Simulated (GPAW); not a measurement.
# ethane-1,2-diamine between two Au chains: converging a transmission, part 2 of 6

Wanted: a convergence study of zero-bias transport through ethane-1,2-diamine between two Au chains, with run times.

GPAW 26.7.0; GPAW LCAO, PAW setups; Landauer transmission from Green's functions with principal layers (ASE), zero bias.

So far, conductance (G₀): step 2 (the reference run) 0.0461; step 3 (18 atoms, SCF mesh 1×1×4) 0.0415.

## (4) Varying the lead periods between scatterer and principal layer, 20 atoms: buffer = 1

System of this step: ethane-1,2-diamine between two Au chains. The cell holds 20 atoms: 8 Au, 2 N, 8 H and 2 C. Its edges and angles: a = 9.000 Å, b = 9.000 Å, c = 25.785 Å, α = 90.0°, β = 90.0°, γ = 90.0°. Regions: left lead, 4 atoms (4 Au); channel, 12 atoms (2 N, 8 H and 2 C); right lead, 4 atoms (4 Au). Vacuum lies along a and b. The structure is stacked along c, and the current runs across the ab planes.

File run.py:

```python
import json
import numpy as np
from ase import Atoms
from ase.transport.calculators import TransportCalculator
from gpaw import GPAW, FermiDirac
from gpaw.lcao.tools import get_lcao_hamiltonian
from scipy.linalg import eigh

# The junction with lead layers at both ends, along the third cell vector
device = Atoms(
    ['Au', 'Au', 'Au', 'Au', 'N', 'H', 'H', 'H', 'H', 'C', 'C', 'H', 'H', 'H', 'H', 'N', 'Au', 'Au', 'Au', 'Au'],
    positions=[
        [4.50000, 4.50000, 1.30000],
        [4.50000, 4.50000, 3.90000],
        [4.50000, 4.50000, 6.50000],
        [4.50000, 4.50000, 9.10000],
        [4.03658, 4.50000, 11.05585],
        [3.42217, 5.31360, 11.08303],
        [3.42218, 3.68639, 11.08304],
        [5.54958, 5.38161, 12.19225],
        [5.54958, 3.61842, 12.19226],
        [4.90002, 4.50001, 12.23468],
        [4.09999, 4.50002, 13.55021],
        [3.45042, 3.61843, 13.59263],
        [3.45044, 5.38162, 13.59263],
        [5.57783, 3.68640, 14.70185],
        [5.57783, 5.31361, 14.70186],
        [4.96343, 4.50000, 14.72904],
        [4.50000, 4.50000, 16.68489],
        [4.50000, 4.50000, 19.28489],
        [4.50000, 4.50000, 21.88489],
        [4.50000, 4.50000, 24.48489]],
    cell=[[9.0, 0.0, 0.0], [0.0, 9.0, 0.0], [0.0, 0.0, 25.78489]],
    pbc=True)

# One principal layer of the lead: the first 3 atoms of the device
lead = Atoms(
    ['Au', 'Au', 'Au'],
    positions=[
        [4.50000, 4.50000, 1.30000],
        [4.50000, 4.50000, 3.90000],
        [4.50000, 4.50000, 6.50000]],
    cell=[[9.0, 0.0, 0.0], [0.0, 9.0, 0.0], [0.0, 0.0, 7.8]],
    pbc=True)

settings = dict(mode='lcao', basis='dzp', xc='PBE', h=0.18,
                occupations=FermiDirac(0.1), maxiter=250,
                mixer=dict(beta=0.1, nmaxold=8, weight=100.0),
                convergence=dict(density=0.0001))
energies = np.arange(-2, 2 + 1e-9, 0.05)
eta = 0.0001
n1, n2 = 1, 1
# k and -k transmit alike, so half of the mesh across the current serves
mesh = [(i, j) for i in range(n1) for j in range(n2) if (i, j) <= (-i % n1, -j % n2)]
weights = np.array([1 if (i, j) == (-i % n1, -j % n2) else 2 for i, j in mesh]) / (n1 * n2)

# [... helper functions left out ...]
fermi_lead = ground_state(lead, (1, 1, 15), 'lead.txt')
fermi_device = ground_state(device, (1, 1, 3), 'device.txt')
# [... loop over the mesh left out, but for ...]
        # Shift the lead onto the potential of the device's first layer
        shift = ((H[:, 0, 0] - H0[:, 0, 0]) / S0[0, 0]).real.mean()
# [...]
kT = 8.617333e-5 * 500
bias = [0.1, 0.2, 0.5, 1.0, 1.5, 2.0]
# [... integrals and printing left out ...]
```

Started as:

```sh
$ OMP_NUM_THREADS=1 OPENBLAS_NUM_THREADS=2 python run.py
```

What it wrote:

```text
basis functions: device 212, principal layer 45
Fermi level: lead -4.6464 eV, device -3.3141 eV; lead shifted by -0.0498 eV
largest coupling past the next layer 2.46e-07 eV, largest misfit of the first layer 0.170 eV
  E-E_F (eV)   T (one spin)  [channel counts left out]
    -2.000    5.0311e-03
    -1.950    7.1593e-03
    -1.900    9.5434e-03
    -1.850    1.1943e-02
    -1.800    1.4265e-02
    -1.750    1.6479e-02
    -1.700    1.8587e-02
    -1.650    2.0603e-02
    -1.600    2.2558e-02
    -1.550    2.4488e-02
    -1.500    2.6447e-02
    -1.450    2.8510e-02
    -1.400    3.0794e-02
    -1.350    3.3520e-02
    -1.300    3.7151e-02
    -1.250    4.3106e-02
[...]
1.650    3.4474e-02
     1.700    3.5400e-02
     1.750    3.6428e-02
     1.800    3.7567e-02
     1.850    3.8832e-02
     1.900    4.0236e-02
     1.950    4.1799e-02
     2.000    4.3542e-02
conductance at 500 K: 0.044247 G0 a cell; thermopower 18.69 uV/K
current from the zero-bias T(E) at 0.1 V: 0.344 uA
current from the zero-bias T(E) at 0.2 V: 0.6949 uA
current from the zero-bias T(E) at 0.5 V: 1.8155 uA
current from the zero-bias T(E) at 1.0 V: 3.6172 uA
current from the zero-bias T(E) at 1.5 V: 5.0574 uA
current from the zero-bias T(E) at 2.0 V: 6.2274 uA
```

Elapsed: 53 s, on 2 threads of Intel Xeon 6975P-C (Granite Rapids), shared host; peak memory 1.3 GiB.

This step gave:

```yaml
conductance: 0.04425 G₀
largest_misfit_of_the_first_principal_layer: 0.1695 eV
shift_that_aligns_the_lead: -0.04977 eV
basis_functions_of_the_junction: 212
transmission_at_the_fermi_level_one_spin: 0.04314
```

One spin. The transmission, zone mean by energy, zero at the Fermi level:

energy (eV), transmission, zone mean and a bar:
```
    -2.00     0.0050 
    -1.85     0.0119 ###
    -1.70     0.0186 ######
    -1.60     0.0226 ########
    -1.45     0.0285 ###########
    -1.30     0.0372 ###############
    -1.20     0.0492 #####################
    -1.15     0.0342 ##############
    -1.05     0.0292 ###########
    -0.90     0.0297 ############
    -0.75     0.0348 ##############
    -0.60     0.0464 ###################
    -0.50     0.0560 ########################
    -0.35     0.0620 ###########################
    -0.25     0.0687 ##############################
    -0.20     0.0673 #############################
    -0.05     0.0464 ####################
     0.00     0.0431 ##################
     0.05     0.0406 #################
     0.20     0.0353 ##############
     0.35     0.0323 #############
     0.50     0.0304 ############
     0.60     0.0296 ############
     0.75     0.0288 ###########
     0.90     0.0286 ###########
     1.05     0.0289 ###########
     1.15     0.0292 ###########
     1.30     0.0302 ############
     1.45     0.0316 #############
     1.60     0.0336 #############
     1.70     0.0354 ##############
     1.85     0.0388 ################
     2.00     0.0435 ##################
```

Not self-consistent under bias; the bias window is split evenly. The current through one cell, from the zero-bias transmission by bias:

```
bias (V)  current through one cell, from the zero-bias transmission (μA)
   0.100                                                           0.344
   0.200                                                           0.695
   0.500                                                            1.82
   1.000                                                            3.62
   1.500                                                            5.06
   2.000                                                            6.23
```

The conductance, 0.0442 G₀, lies 4.0 % below that of the base run. Couplings past the next layer reach 2.5e-7 eV, small enough to drop; the matrix elements of the cell's first layer differ from the bulk lead's by up to 0.17 eV. That layer keeps its own values in the calculation, and only beyond it is the lead taken as perfect.

## (5) Varying the lead periods between scatterer and principal layer, 26 atoms: buffer = 4

System of this step: ethane-1,2-diamine between two Au chains. The cell holds 26 atoms: 14 Au, 2 N, 8 H and 2 C. Cell: a = 9.000 Å, b = 9.000 Å, c = 41.385 Å, α = 90.0°, β = 90.0°, γ = 90.0°. Regions: left lead, 7 atoms (7 Au); channel, 12 atoms (2 N, 8 H and 2 C); right lead, 7 atoms (7 Au). Vacuum lies along a and b. The structure is stacked along c, and the current runs across the ab planes.

Changes to run.py since step 4:

```diff
@@ -10,3 +10,3 @@
 device = Atoms(
-    ['Au', 'Au', 'Au', 'Au', 'N', 'H', 'H', 'H', 'H', 'C', 'C', 'H', 'H', 'H', 'H', 'N', 'Au', 'Au', 'Au', 'Au'],
+    ['Au', 'Au', 'Au', 'Au', 'Au', 'Au', 'Au', 'N', 'H', 'H', 'H', 'H', 'C', 'C', 'H', 'H', 'H', 'H', 'N', 'Au', 'Au', 'Au', 'Au', 'Au', 'Au', 'Au'],
     positions=[
@@ -16,19 +16,25 @@
         [4.50000, 4.50000, 9.10000],
-        [4.03658, 4.50000, 11.05585],
-        [3.42217, 5.31360, 11.08303],
-        [3.42218, 3.68639, 11.08304],
-        [5.54958, 5.38161, 12.19225],
-        [5.54958, 3.61842, 12.19226],
-        [4.90002, 4.50001, 12.23468],
-        [4.09999, 4.50002, 13.55021],
-        [3.45042, 3.61843, 13.59263],
-        [3.45044, 5.38162, 13.59263],
-        [5.57783, 3.68640, 14.70185],
-        [5.57783, 5.31361, 14.70186],
-        [4.96343, 4.50000, 14.72904],
-        [4.50000, 4.50000, 16.68489],
-        [4.50000, 4.50000, 19.28489],
-        [4.50000, 4.50000, 21.88489],
-        [4.50000, 4.50000, 24.48489]],
-    cell=[[9.0, 0.0, 0.0], [0.0, 9.0, 0.0], [0.0, 0.0, 25.78489]],
+        [4.50000, 4.50000, 11.70000],
+        [4.50000, 4.50000, 14.30000],
+        [4.50000, 4.50000, 16.90000],
+        [4.03658, 4.50000, 18.85585],
+        [3.42217, 5.31360, 18.88303],
+        [3.42218, 3.68639, 18.88304],
+        [5.54958, 5.38161, 19.99225],
+        [5.54958, 3.61842, 19.99226],
+        [4.90002, 4.50001, 20.03468],
+        [4.09999, 4.50002, 21.35021],
+        [3.45042, 3.61843, 21.39263],
+        [3.45044, 5.38162, 21.39263],
+        [5.57783, 3.68640, 22.50185],
+        [5.57783, 5.31361, 22.50186],
+        [4.96343, 4.50000, 22.52904],
+        [4.50000, 4.50000, 24.48489],
+        [4.50000, 4.50000, 27.08489],
+        [4.50000, 4.50000, 29.68489],
+        [4.50000, 4.50000, 32.28489],
+        [4.50000, 4.50000, 34.88489],
+        [4.50000, 4.50000, 37.48489],
+        [4.50000, 4.50000, 40.08489]],
+    cell=[[9.0, 0.0, 0.0], [0.0, 9.0, 0.0], [0.0, 0.0, 41.38489]],
     pbc=True)
@@ -58,3 +64,3 @@
 fermi_lead = ground_state(lead, (1, 1, 15), 'lead.txt')
-fermi_device = ground_state(device, (1, 1, 3), 'device.txt')
+fermi_device = ground_state(device, (1, 1, 2), 'device.txt')
 # [... loop over the mesh left out, but for ...]
```

What it wrote:

```text
basis functions: device 302, principal layer 45
Fermi level: lead -4.6464 eV, device -3.8522 eV; lead shifted by 0.0044 eV
largest coupling past the next layer 2.46e-07 eV, largest misfit of the first layer 0.044 eV
  E-E_F (eV)   T (one spin)  channels
    -2.000    3.6441e-03    3.0000
    -1.950    4.6807e-03    3.0000
    -1.900    6.6108e-03    3.0000
[...]
1.950    4.0631e-02    1.0000
     2.000    4.2347e-02    1.0000
conductance at 500 K: 0.052711 G0 a cell; thermopower 15.49 uV/K
current from the zero-bias T(E) at 0.1 V: 0.40883 uA
current from the zero-bias T(E) at 0.2 V: 0.81928 uA
current from the zero-bias T(E) at 0.5 V: 2.0148 uA
current from the zero-bias T(E) at 1.0 V: 3.5991 uA
current from the zero-bias T(E) at 1.5 V: 4.9383 uA
current from the zero-bias T(E) at 2.0 V: 6.3013 uA
```

Wall time 1.7 min (2 threads); peak memory 1.9 GiB.

One spin. The transmission, zone mean by energy, zero at the Fermi level:

```
energy (eV)  transmission, zone mean
      -2.00                  0.00364
      -1.85                  0.00881
      -1.70                   0.0155
      -1.60                   0.0197
      -1.45                   0.0260
      -1.30                   0.0343
      -1.15                   0.0465
      -1.05                   0.0368
      -0.90                   0.0425
      -0.80                   0.0454
      -0.75                   0.0436
      -0.60                   0.0357
      -0.50                   0.0356
      -0.35                   0.0479
      -0.20                   0.0642
      -0.15                   0.0657
      -0.05                   0.0556
       0.00                   0.0521
       0.05                   0.0489
       0.20                   0.0411
       0.35                   0.0358
       0.50                   0.0322
       0.60                   0.0306
       0.75                   0.0289
       0.90                   0.0281
       1.05                   0.0279
       1.15                   0.0281
       1.30                   0.0289
       1.45                   0.0303
       1.60                   0.0324
       1.70                   0.0342
       1.85                   0.0377
       2.00                   0.0423
```

The conductance, 0.0527 G₀, lies 14 % above that of the base run. Couplings past the next layer reach 2.5e-7 eV, small enough to drop; the matrix elements of the cell's first layer differ from the bulk lead's by up to 0.044 eV. That layer keeps its own values in the calculation, and only beyond it is the lead taken as perfect.

## (6) Lead periods between scatterer and principal layer, 30 atoms: buffer = 6

System of this step: ethane-1,2-diamine between two Au chains. The cell holds 30 atoms: 18 Au, 2 N, 8 H and 2 C. Cell: a = 9.000 Å, b = 9.000 Å, c = 51.785 Å, α = 90.0°, β = 90.0°, γ = 90.0°. Regions: left lead, 9 atoms (9 Au); channel, 12 atoms (2 N, 8 H and 2 C); right lead, 9 atoms (9 Au). Vacuum lies along a and b. The structure is stacked along c, and the current runs across the ab planes.

Changes to run.py since step 5:

```diff
@@ -10,3 +10,3 @@
 device = Atoms(
-    ['Au', 'Au', 'Au', 'Au', 'Au', 'Au', 'Au', 'N', 'H', 'H', 'H', 'H', 'C', 'C', 'H', 'H', 'H', 'H', 'N', 'Au', 'Au', 'Au', 'Au', 'Au', 'Au', 'Au'],
+    ['Au', 'Au', 'Au', 'Au', 'Au', 'Au', 'Au', 'Au', 'Au', 'N', 'H', 'H', 'H', 'H', 'C', 'C', 'H', 'H', 'H', 'H', 'N', 'Au', 'Au', 'Au', 'Au', 'Au', 'Au', 'Au', 'Au', 'Au'],
     positions=[
@@ -19,16 +19,16 @@
         [4.50000, 4.50000, 16.90000],
-        [4.03658, 4.50000, 18.85585],
-        [3.42217, 5.31360, 18.88303],
-        [3.42218, 3.68639, 18.88304],
-        [5.54958, 5.38161, 19.99225],
-        [5.54958, 3.61842, 19.99226],
-        [4.90002, 4.50001, 20.03468],
-        [4.09999, 4.50002, 21.35021],
-        [3.45042, 3.61843, 21.39263],
-        [3.45044, 5.38162, 21.39263],
-        [5.57783, 3.68640, 22.50185],
-        [5.57783, 5.31361, 22.50186],
-        [4.96343, 4.50000, 22.52904],
-        [4.50000, 4.50000, 24.48489],
-        [4.50000, 4.50000, 27.08489],
+        [4.50000, 4.50000, 19.50000],
+        [4.50000, 4.50000, 22.10000],
+        [4.03658, 4.50000, 24.05585],
+        [3.42217, 5.31360, 24.08303],
+        [3.42218, 3.68639, 24.08304],
+        [5.54958, 5.38161, 25.19225],
+        [5.54958, 3.61842, 25.19226],
+        [4.90002, 4.50001, 25.23468],
+        [4.09999, 4.50002, 26.55021],
+        [3.45042, 3.61843, 26.59263],
+        [3.45044, 5.38162, 26.59263],
+        [5.57783, 3.68640, 27.70185],
+        [5.57783, 5.31361, 27.70186],
+        [4.96343, 4.50000, 27.72904],
         [4.50000, 4.50000, 29.68489],
@@ -37,4 +37,8 @@
         [4.50000, 4.50000, 37.48489],
-        [4.50000, 4.50000, 40.08489]],
-    cell=[[9.0, 0.0, 0.0], [0.0, 9.0, 0.0], [0.0, 0.0, 41.38489]],
+        [4.50000, 4.50000, 40.08489],
+        [4.50000, 4.50000, 42.68489],
+        [4.50000, 4.50000, 45.28489],
+        [4.50000, 4.50000, 47.88489],
+        [4.50000, 4.50000, 50.48489]],
+    cell=[[9.0, 0.0, 0.0], [0.0, 9.0, 0.0], [0.0, 0.0, 51.78489]],
     pbc=True)
```

What it wrote:

```text
basis functions: device 362, principal layer 45
Fermi level: lead -4.6464 eV, device -4.0045 eV; lead shifted by 0.0006 eV
largest coupling past the next layer 2.46e-07 eV, largest misfit of the first layer 0.027 eV
  E-E_F (eV)   T (one spin)  [channel counts left out]
    -2.000    3.4128e-03
    -1.950    4.6448e-03
    -1.900    6.5703e-03
[...]
1.950    4.0801e-02
     2.000    4.2339e-02
conductance at 500 K: 0.054748 G0 a cell; thermopower 17.52 uV/K
current from the zero-bias T(E) at 0.1 V: 0.42427 uA
current from the zero-bias T(E) at 0.2 V: 0.84825 uA
current from the zero-bias T(E) at 0.5 V: 2.0571 uA
current from the zero-bias T(E) at 1.0 V: 3.6182 uA
current from the zero-bias T(E) at 1.5 V: 4.9222 uA
current from the zero-bias T(E) at 2.0 V: 6.2564 uA
```

Run time: 2.3 min. Hardware: 2 threads; peak memory 2.3 GiB.

One spin. Table of transmission, zone mean by energy, zero at the Fermi level:

```
energy (eV)  transmission, zone mean
      -2.00                  0.00341
      -1.85                  0.00877
      -1.70                   0.0161
      -1.60                   0.0209
      -1.45                   0.0278
      -1.30                   0.0361
      -1.20                   0.0469
      -1.15                   0.0294
      -1.05                   0.0316
      -0.90                   0.0438
      -0.85                   0.0451
      -0.75                   0.0417
      -0.60                   0.0355
      -0.50                   0.0374
      -0.35                   0.0474
      -0.20                   0.0663
      -0.15                   0.0694
      -0.05                   0.0590
       0.00                   0.0545
       0.05                   0.0502
       0.20                   0.0401
       0.35                   0.0338
       0.50                   0.0303
       0.60                   0.0290
       0.75                   0.0279
       0.90                   0.0279
       1.05                   0.0283
       1.15                   0.0288
       1.30                   0.0300
       1.45                   0.0315
       1.60                   0.0335
       1.70                   0.0351
       1.85                   0.0382
       2.00                   0.0423
```

The conductance, 0.0547 G₀, lies 19 % above that of the base run. Couplings past the next layer reach 2.5e-7 eV, small enough to drop; the matrix elements of the cell's first layer differ from the bulk lead's by up to 0.027 eV. That layer keeps its own values in the calculation, and only beyond it is the lead taken as perfect.

## (7) Convergence in the lead periods between scatterer and principal layer

The runs and the base run on one axis.

This step: convergence of the conductance (GPAW 26.7.0).

The conductance by lead periods between scatterer and principal layer:

```
lead periods between scatterer and principal layer  conductance (G₀)
                                              0.00            0.0415
                                              1.00            0.0442
                                              2.00            0.0461
                                              4.00            0.0527
                                              6.00            0.0547
```

(Continued in part 3 of 6.)

[Logs are printed without paths, hosts, clocks, repeated set-up lines and the standing remarks that a program may print on its own settings, such as how far it seeks lower states.]

[Hosts, paths, dates, database ids (printed as entryN), source tags and the programs' standing remarks are cut or masked in the printed files.]
